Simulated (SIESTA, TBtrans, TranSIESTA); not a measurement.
**Transport through 11 atomic layers of CdS(001), S-terminated, between Ag(100) leads (relaxed at zero bias, lead layers held)**

A study of how the conductance of 11 atomic layers of CdS(001), S-terminated, between Ag(100) leads (relaxed at zero bias, lead layers held) changes with the level of theory. The current runs along the third cell vector; the first and last atoms are layers of the leads.

Main program and level: SIESTA 5.4.2, TranSIESTA 5.4.2 and TBtrans 5.4.2; PBE, numerical atomic orbitals (DZP), PseudoDojo norm-conserving files converted to PSML; other levels are named step by step, in the first sound run; inputs show where later runs differ.

## 1. The starting structure

The cell holds 37 atoms: 26 Ag, 6 S and 5 Cd. Its edges and angles: a = 4.150 Å, b = 4.150 Å, c = 42.976 Å, α = 90.0°, β = 90.0°, γ = 90.0°. Regions: left electrode layer, 8 atoms (8 Ag); scattering region, 21 atoms (10 Ag, 6 S and 5 Cd); right electrode layer, 8 atoms (8 Ag). The structure's axis is c.

## 2. Relaxation with the leads held

The cell was put together by a script, and a conductance hangs on how the channel binds, so the channel relaxes first, in a cell of fixed length. The input lists the atoms that are held; the electrode layers are among them, since they must match the electrode run.

Input file RELAX.fdf:

```
SystemLabel RELAX
NumberOfAtoms 37
NumberOfSpecies 3
%block ChemicalSpeciesLabel
  1 47 Ag
  2 16 S
  3 48 Cd
%endblock ChemicalSpeciesLabel
LatticeConstant 1.0 Ang
%block LatticeVectors
  4.150000 0.000000 0.000000
  0.000000 4.150000 0.000000
  0.000000 0.000000 42.976228
%endblock LatticeVectors
AtomicCoordinatesFormat Ang
%block AtomicCoordinatesAndAtomicSpecies
  0.000000 0.000000 1.037500 1
  2.075000 2.075000 1.037500 1
  2.075000 0.000000 3.112500 1
  0.000000 2.075000 3.112500 1
  0.000000 0.000000 5.187500 1
  2.075000 2.075000 5.187500 1
  2.075000 0.000000 7.262500 1
  0.000000 2.075000 7.262500 1
  0.000000 0.000000 9.337500 1
  2.075000 2.075000 9.337500 1
  2.075000 0.000000 11.412500 1
  0.000000 2.075000 11.412500 1
  0.000000 0.000000 12.945724 2
  2.075000 0.000000 14.446702 3
  2.075000 2.075000 15.947680 2
  0.000000 2.075000 17.448658 3
  0.000000 0.000000 18.949636 2
  2.075000 0.000000 20.450614 3
  2.075000 2.075000 21.951592 2
  0.000000 2.075000 23.452570 3
  0.000000 0.000000 24.953548 2
  2.075000 0.000000 26.454527 3
  2.075000 2.075000 27.955505 2
  2.075000 0.000000 29.488728 1
  0.000000 2.075000 29.488728 1
  0.000000 0.000000 31.563728 1
  2.075000 2.075000 31.563728 1
  2.075000 0.000000 33.638728 1
  0.000000 2.075000 33.638728 1
  0.000000 0.000000 35.713728 1
  2.075000 2.075000 35.713728 1
  2.075000 0.000000 37.788728 1
  0.000000 2.075000 37.788728 1
  0.000000 0.000000 39.863728 1
  2.075000 2.075000 39.863728 1
  2.075000 0.000000 41.938728 1
  0.000000 2.075000 41.938728 1
%endblock AtomicCoordinatesAndAtomicSpecies
XC.Functional GGA
XC.Authors PBE
PAO.BasisSize DZP
PAO.EnergyShift 0.01 Ry
PAO.SplitNorm 0.15
Mesh.Cutoff 250 Ry
ElectronicTemperature 800 K
Spin non-polarized
MaxSCFIterations 70
SCF.MustConverge true
SCF.DM.Tolerance 0.001
SCF.H.Tolerance 0.01 eV
SCF.Mixer.Method Pulay
SCF.Mixer.Weight 0.05
SCF.Mixer.History 10
WriteMullikenPop 1
%block kgrid.MonkhorstPack
  4 0 0 0.0
  0 4 0 0.0
  0 0 1 0.0
%endblock kgrid.MonkhorstPack
Diag.ParallelOverK true
MD.TypeOfRun Broyden
MD.Steps 16
MD.MaxForceTol 0.08 eV/Ang
MD.MaxDispl 0.15 Ang
Geometry.Must.Converge false
WriteForces true
WriteMDXmol true
%block Geometry.Constraints
  atom [1 -- 8]
  atom [30 -- 37]
%endblock Geometry.Constraints
```

Started as:

```sh
OMP_NUM_THREADS=1 mpirun -n 4 siesta RELAX.fdf > relax.out
```

The program printed:

```text
[set-up: chosen lines alone; mixer, timer, moment and ruler lines and repeats of a warning are left out throughout]
                           *  WELCOME TO SIESTA  *
reinit: Reading from file RELAX.fdf
reinit: System Label: RELAX
Semicore shell(s) with  8 electrons included in the valence for Ag
Semicore shell(s) with  8 electrons included in the valence for Cd
%block PAO.Basis                 # Define Basis set
# WARNING: This information might be incomplete!
Ag                    5                    # Species label, number of l-shells
 n=4   0   1                         # n, l, Nzeta
   2.481
   1.000
 n=5   0   2                         # n, l, Nzeta
   6.899      5.057
   1.000      1.000
 n=4   1   1                         # n, l, Nzeta
   2.799
   1.000
 n=5   1   1                         # n, l, Nzeta
   6.899
   1.000
 n=4   2   2                         # n, l, Nzeta
   4.369      2.859
   1.000      1.000
S                     2                    # Species label, number of l-shells
 n=3   0   2                         # n, l, Nzeta
   4.449      3.085
   1.000      1.000
 n=3   1   2 P   1                   # n, l, Nzeta, Polarization, NzetaPol
   5.501      3.851
   1.000      1.000
Cd                    5                    # Species label, number of l-shells
 n=4   0   1                         # n, l, Nzeta
   2.393
   1.000
 n=5   0   2                         # n, l, Nzeta
   6.588      4.810
   1.000      1.000
 n=4   1   1                         # n, l, Nzeta
   2.689
   1.000
 n=5   1   1                         # n, l, Nzeta
   6.588
   1.000
 n=4   2   2                         # n, l, Nzeta
   3.960      2.575
   1.000      1.000
%endblock PAO.Basis
siesta: System type = bulk
initatomlists: Number of atoms, orbitals, and projectors:     37   667   666
redata: Spin configuration                          = none
redata: Mesh Cutoff                                 =   250.0000 Ry
redata: Max. number of SCF Iter                     =       70
Total number of electrons:   630.000000
siesta: k-grid: Number of k-points = 11
  [ 1 -- 8 ]
  [ 30 -- 37 ]
                        Begin Broyden opt. move =      0
Attempting to read DM from file... Failed...
InitMesh: MESH = 40 x 40 x 432 = 691200
InitMesh: Mesh cutoff (required, used) =   250.000   256.759 Ry
[...]
iscf     Eharris(eV)        E_KS(eV)     FreeEng(eV)     dDmax    Ef(eV) dHmax(eV)
   scf:    1  -134461.313897  -135027.645525  -135027.827694  1.550815 -0.532974 81.852449
   scf:    2  -128566.654832  -133261.241469  -133261.534981  0.667922 -1.456288309.717294
   scf:    3  -134784.811477  -135184.758441  -135184.907243  0.489542 -1.176271 47.679545
   scf:    4  -135257.526733  -135227.674789  -135227.803123  0.140395 -1.405087 18.315108
   scf:    5  -135313.518216  -135275.682816  -135275.796767  0.352974 -1.921646  7.213481
   scf:    6  -135305.264079  -135296.550332  -135296.666239  0.357507 -2.383881  7.827656
   scf:    7  -135297.958803  -135298.045726  -135298.155997  0.071025 -2.383666  2.405144
   scf:    8  -135297.896932  -135298.033443  -135298.142535  0.011738 -2.372851  1.687634
   scf:    9  -135298.373009  -135298.216987  -135298.325407  0.016054 -2.358958  1.737526
   scf:   10  -135298.157206  -135298.348637  -135298.461607  0.049893 -2.390802  1.512120
   scf:   11  -135298.399982  -135298.408445  -135298.519650  0.009708 -2.421341  0.387550
   scf:   12  -135298.361601  -135298.396373  -135298.507652  0.016799 -2.416546  0.443227
[... 82 or more further cycles, with the geometry moves between them ...]
   scf:    2   120862.188786   -49992.055267   -49992.644961  6.779385  0.830962**********
   scf:    3  -135219.507355  -135297.897630  -135298.015563  6.777431 -2.599509  6.603559
   scf:    4  -135298.008823  -135297.962136  -135298.079944  0.001716 -2.596038  6.434214
   scf:    5  -135298.279740  -135298.128883  -135298.246280  0.001441 -2.589140  5.645203
   scf:    6  -135298.374643  -135298.255920  -135298.373022  0.001771 -2.578745  4.964544
   scf:    7  -135298.819717  -135298.619598  -135298.735824  0.009979 -2.523808  1.866550
   scf:    8  -135298.686561  -135298.658639  -135298.774629  0.002254 -2.511476  1.025428
mix: Pulay -- inversion failed, > SVD [rank/size] 3 / 7
   scf:    9  -135298.665573  -135298.662209  -135298.778179  0.000361 -2.509458  0.905963
   scf:   10  -135298.667738  -135298.665056  -135298.781006  0.000319 -2.507663  0.801007
   scf:   11  -135298.669380  -135298.667281  -135298.783214  0.000283 -2.506071  0.709016
   scf:   12  -135298.674187  -135298.675424  -135298.791198  0.002492 -2.492004  0.075104
   scf:   13  -135298.675501  -135298.675506  -135298.791293  0.000267 -2.493382  0.008914
SCF Convergence by DM+H criterion
max |DM_out - DM_in|         :     0.0002667250
max |H_out - H_in|      (eV) :     0.0089142677
SCF cycle converged after 13 iterations
[...]
siesta: E_KS(eV) =          -135298.6755
[...]
Max    0.059449    constrained
[...]
outcoor: Relaxed atomic coordinates (Ang):
[...]
siesta: Final energy (eV):
siesta:  Band Struct. =  -19812.650298
siesta:       Kinetic =   46507.783851
siesta:       Hartree =  215354.597515
siesta:         Edftu =       0.000000
siesta:       Eso     =       0.000000
siesta:    Ext. field =       0.000000
siesta:         Exch. =  -19078.375159
siesta:         Corr. =   -1119.715608
siesta:     Bulk bias =       0.000000
siesta:   Exch.-corr. =  -20198.090768
siesta:  Ion-electron = -479949.599985
siesta:       Ion-ion =  102986.633880
siesta:       Ekinion =       0.000000
siesta: D3 dispersion =       0.000000
siesta:         Total = -135298.675506
siesta:         Fermi =      -2.493382
[...]
WARNING: BASIS_ENTHALPY and BASIS_HARRIS_ENTHALPY files are deprecated. They will be removed in future releases.
[...]
Job completed
Job completed
```

It took 9 min on 4 MPI ranks of Arm Neoverse V1, shared host; peak memory 1.3 GiB.

Relaxation path:

| step | energy less that of the first step (eV) |
| --- | --- |
| 1 | 0.0000 |
| 2 | -0.0551 |
| 3 | -0.1906 |
| 4 | -0.2067 |
| 5 | -0.2226 |
| 6 | -0.2380 |
| 7 | -0.2474 |

The atoms that moved most (Å):

| atom | dx | dy | dz | length |
| --- | --- | --- | --- | --- |
| Ag24 | 0.000 | 0.000 | 0.150 | 0.150 |
| Ag11 | 0.000 | 0.000 | -0.145 | 0.145 |
| Cd14 | 0.000 | 0.000 | 0.130 | 0.130 |
| Cd22 | 0.000 | 0.000 | -0.129 | 0.129 |
| S13 | 0.000 | 0.000 | 0.117 | 0.117 |
| S23 | 0.000 | 0.000 | -0.114 | 0.114 |
| S15 | 0.000 | 0.000 | 0.084 | 0.084 |
| S21 | 0.000 | 0.000 | -0.083 | 0.083 |

The relaxed structure:

```xyz
37
Lattice="4.1500 0.0000 0.0000 0.0000 4.1500 0.0000 0.0000 0.0000 42.9762" Properties=species:S:1:pos:R:3 pbc="T T T"
Ag    0.0000    0.0000    1.0375
Ag    2.0750    2.0750    1.0375
Ag    2.0750    0.0000    3.1125
Ag    0.0000    2.0750    3.1125
Ag    0.0000    0.0000    5.1875
Ag    2.0750    2.0750    5.1875
Ag    2.0750    0.0000    7.2625
Ag    0.0000    2.0750    7.2625
Ag    0.0000    0.0000    9.3085
Ag    2.0750    2.0750    9.3070
Ag    2.0750    0.0000   11.2671
Ag    0.0000    2.0750   11.4688
S     0.0000    0.0000   13.0624
Cd    2.0750    0.0000   14.5771
S     2.0750    2.0750   16.0321
Cd    0.0000    2.0750   17.5021
S     0.0000    0.0000   18.9710
Cd    2.0750    0.0000   20.4501
S     2.0750    2.0750   21.9287
Cd    0.0000    2.0750   23.3985
S     0.0000    0.0000   24.8701
Cd    2.0750    0.0000   26.3260
S     2.0750    2.0750   27.8418
Ag    2.0750    0.0000   29.6392
Ag    0.0000    2.0750   29.4383
Ag    0.0000    0.0000   31.6051
Ag    2.0750    2.0750   31.6041
Ag    2.0750    0.0000   33.6710
Ag    0.0000    2.0750   33.6726
Ag    0.0000    0.0000   35.7137
Ag    2.0750    2.0750   35.7137
Ag    2.0750    0.0000   37.7887
Ag    0.0000    2.0750   37.7887
Ag    0.0000    0.0000   39.8637
Ag    2.0750    2.0750   39.8637
Ag    2.0750    0.0000   41.9387
Ag    0.0000    2.0750   41.9387
```

This step gave:

```yaml
free_energy: -135298.7913 eV
fermi_energy: -2.493 eV
orbitals: 667
largest_force_component_on_a_free_atom: 0.05945 eV/Å
geometry_steps: 8
```

The path lists 7 of the run's 8 geometries; the energy of the last one is missing from the table. From the first geometry to the last the energy changes by -0.256 eV.

## 3. The electrode

This step: PBE, numerical atomic orbitals (DZP), PseudoDojo norm-conserving files converted to PSML; periodic bulk run (SIESTA 5.4.2).

System of this step: principal layer of the lead. It takes space group Fm-3m (No. 225, cubic). Conventional cell: a = 4.150 Å, b = 4.150 Å, c = 4.150 Å, α = 90.00°, β = 90.00°, γ = 90.00°. Nearest to Ag lie 12 Ag at 2.93 Å.

First the electrode alone: a periodic run of one principal layer, saved for the self-energies. Its Fermi level is the reference for all that follows.

Input file ELEC.fdf:

```
SystemLabel ELEC
NumberOfAtoms 8
NumberOfSpecies 3
%block ChemicalSpeciesLabel
  1 47 Ag
  2 16 S
  3 48 Cd
%endblock ChemicalSpeciesLabel
LatticeConstant 1.0 Ang
%block LatticeVectors
  4.150000 0.000000 0.000000
  0.000000 4.150000 0.000000
  0.000000 0.000000 8.300000
%endblock LatticeVectors
AtomicCoordinatesFormat Ang
%block AtomicCoordinatesAndAtomicSpecies
  0.000000 0.000000 1.037500 1
  2.075000 2.075000 1.037500 1
  2.075000 0.000000 3.112500 1
  0.000000 2.075000 3.112500 1
  0.000000 0.000000 5.187500 1
  2.075000 2.075000 5.187500 1
  2.075000 0.000000 7.262500 1
  0.000000 2.075000 7.262500 1
%endblock AtomicCoordinatesAndAtomicSpecies
XC.Functional GGA
XC.Authors PBE
PAO.BasisSize DZP
PAO.EnergyShift 0.01 Ry
PAO.SplitNorm 0.15
Mesh.Cutoff 300 Ry
ElectronicTemperature 300 K
Spin non-polarized
MaxSCFIterations 200
SCF.MustConverge true
SCF.DM.Tolerance 0.0001
SCF.H.Tolerance 0.001 eV
SCF.Mixer.Method Pulay
SCF.Mixer.Weight 0.05
SCF.Mixer.History 10
WriteMullikenPop 1
%block kgrid.MonkhorstPack
  6 0 0 0.0
  0 6 0 0.0
  0 0 12 0.0
%endblock kgrid.MonkhorstPack
Diag.ParallelOverK true
TS.HS.Save true
TS.DE.Save true
```

Started as:

```sh
OMP_NUM_THREADS=1 mpirun -n 4 siesta ELEC.fdf > dzp.lead.out
```

The program printed:

```text
[set-up: chosen lines alone; mixer, timer, moment and ruler lines and repeats of a warning are left out throughout]
                           *  WELCOME TO SIESTA  *
reinit: Reading from file ELEC.fdf
reinit: System Label: ELEC
Semicore shell(s) with  8 electrons included in the valence for Ag
Semicore shell(s) with  8 electrons included in the valence for Cd
%block PAO.Basis                 # Define Basis set
# WARNING: This information might be incomplete!
Ag                    5                    # Species label, number of l-shells
 n=4   0   1                         # n, l, Nzeta
   2.481
   1.000
 n=5   0   2                         # n, l, Nzeta
   6.899      5.057
   1.000      1.000
 n=4   1   1                         # n, l, Nzeta
   2.799
   1.000
 n=5   1   1                         # n, l, Nzeta
   6.899
   1.000
 n=4   2   2                         # n, l, Nzeta
   4.369      2.859
   1.000      1.000
S                     2                    # Species label, number of l-shells
 n=3   0   2                         # n, l, Nzeta
   4.449      3.085
   1.000      1.000
 n=3   1   2 P   1                   # n, l, Nzeta, Polarization, NzetaPol
   5.501      3.851
   1.000      1.000
Cd                    5                    # Species label, number of l-shells
 n=4   0   1                         # n, l, Nzeta
   2.393
   1.000
 n=5   0   2                         # n, l, Nzeta
   6.588      4.810
   1.000      1.000
 n=4   1   1                         # n, l, Nzeta
   2.689
   1.000
 n=5   1   1                         # n, l, Nzeta
   6.588
   1.000
 n=4   2   2                         # n, l, Nzeta
   3.960      2.575
   1.000      1.000
%endblock PAO.Basis
siesta: System type = bulk
initatomlists: Number of atoms, orbitals, and projectors:      8   152   144
redata: Spin configuration                          = none
redata: Mesh Cutoff                                 =   300.0000 Ry
redata: Max. number of SCF Iter                     =      200
Total number of electrons:   152.000000
siesta: k-grid: Number of k-points = 240
Attempting to read DM from file... Failed...
InitMesh: MESH = 48 x 48 x 90 = 207360
InitMesh: Mesh cutoff (required, used) =   300.000   324.961 Ry
[...]
iscf     Eharris(eV)        E_KS(eV)     FreeEng(eV)     dDmax    Ef(eV) dHmax(eV)
   scf:    1   -33626.765966   -33702.367965   -33702.377704  1.337438 -0.231572 13.179161
   scf:    2   -33720.193649   -33711.501987   -33711.512047  0.179377 -0.526206 11.363731
   scf:    3   -33748.043763   -33737.054961   -33737.061455  0.850529 -1.933627  0.555335
   scf:    4   -33736.408120   -33736.864621   -33736.870431  0.087527 -2.103785  1.002022
   scf:    5   -33737.217442   -33737.090571   -33737.097038  0.108393 -2.141066  0.178286
   scf:    6   -33737.091818   -33737.094392   -33737.100808  0.011917 -2.100508  0.074583
   scf:    7   -33737.095800   -33737.095522   -33737.101974  0.007305 -2.106330  0.007786
mix: Pulay -- inversion failed, > SVD [rank/size] 3 / 6
   scf:    8   -33737.095524   -33737.095523   -33737.101975  0.000057 -2.106058  0.007202
   scf:    9   -33737.095532   -33737.095528   -33737.101979  0.000145 -2.106015  0.005878
   scf:   10   -33737.095534   -33737.095531   -33737.101982  0.000119 -2.105980  0.004802
   scf:   11   -33737.095535   -33737.095533   -33737.101983  0.000097 -2.105953  0.003923
   scf:   12   -33737.095536   -33737.095535   -33737.101985  0.000100 -2.105977  0.003268
   scf:   13   -33737.095541   -33737.095539   -33737.101987  0.000335 -2.105829  0.000022
   scf:   14   -33737.095539   -33737.095539   -33737.101987  0.000000 -2.105829  0.000021
SCF Convergence by DM+H criterion
max |DM_out - DM_in|         :     0.0000002941
max |H_out - H_in|      (eV) :     0.0000211428
SCF cycle converged after 14 iterations
[...]
siesta: E_KS(eV) =           -33737.0955
[...]
Max    0.000479    constrained
[...]
siesta: Final energy (eV):
siesta:  Band Struct. =   -4818.943454
siesta:       Kinetic =   11528.622797
siesta:       Hartree =    7948.866836
siesta:         Edftu =       0.000000
siesta:       Eso     =       0.000000
siesta:    Ext. field =       0.000000
siesta:         Exch. =   -4763.548441
siesta:         Corr. =    -275.729129
siesta:     Bulk bias =       0.000000
siesta:   Exch.-corr. =   -5039.277570
siesta:  Ion-electron =  -28027.602796
siesta:       Ion-ion =  -20147.704805
siesta:       Ekinion =       0.000000
siesta: D3 dispersion =       0.000000
siesta:         Total =  -33737.095539
siesta:         Fermi =      -2.105829
[...]
WARNING: BASIS_ENTHALPY and BASIS_HARRIS_ENTHALPY files are deprecated. They will be removed in future releases.
[...]
Mulliken Atomic Populations:
Atom #   charge [q] valence [e]  Species
     1    -0.000000   19.000000  Ag
     2     0.000000   19.000000  Ag
     3    -0.000000   19.000000  Ag
     4     0.000000   19.000000  Ag
     5    -0.000000   19.000000  Ag
     6     0.000000   19.000000  Ag
     7    -0.000000   19.000000  Ag
     8     0.000000   19.000000  Ag
--------------------
 Total     0.000000
[...]
Job completed
Job completed
```

The job ended after 26 s (4 MPI ranks; peak memory 0.82 GiB).

This step gave:

```yaml
free_energy: -33737.1020 eV
fermi_energy: -2.106 eV
orbitals: 152
largest_coupling_past_the_next_principal_layer: 0 eV
```

SIESTA lists orbital radii in bohr. The longest on the lead's atoms, 6.90 bohr, is 3.65 Å, so two such orbitals overlap up to 7.30 Å; the nearest atoms of layers two apart are 10.58 Å apart. The projectors of the pseudopotentials let the Hamiltonian reach a little farther than the overlap.

A principal layer may touch only the next one. The stored Hamiltonian has no element past the next layer.

(Part 1 of 4 ends here.)

[Logs are printed without paths, hosts, clocks, repeated set-up lines and the standing remarks that a program may print on its own settings, such as how far it seeks lower states.]

[Hosts, paths, dates, database ids (printed as entryN), source tags and the programs' standing remarks are cut or masked in the printed files.]

[The hand estimate by Mott's formula is printed only where it lies within 25 % of the full integral.]
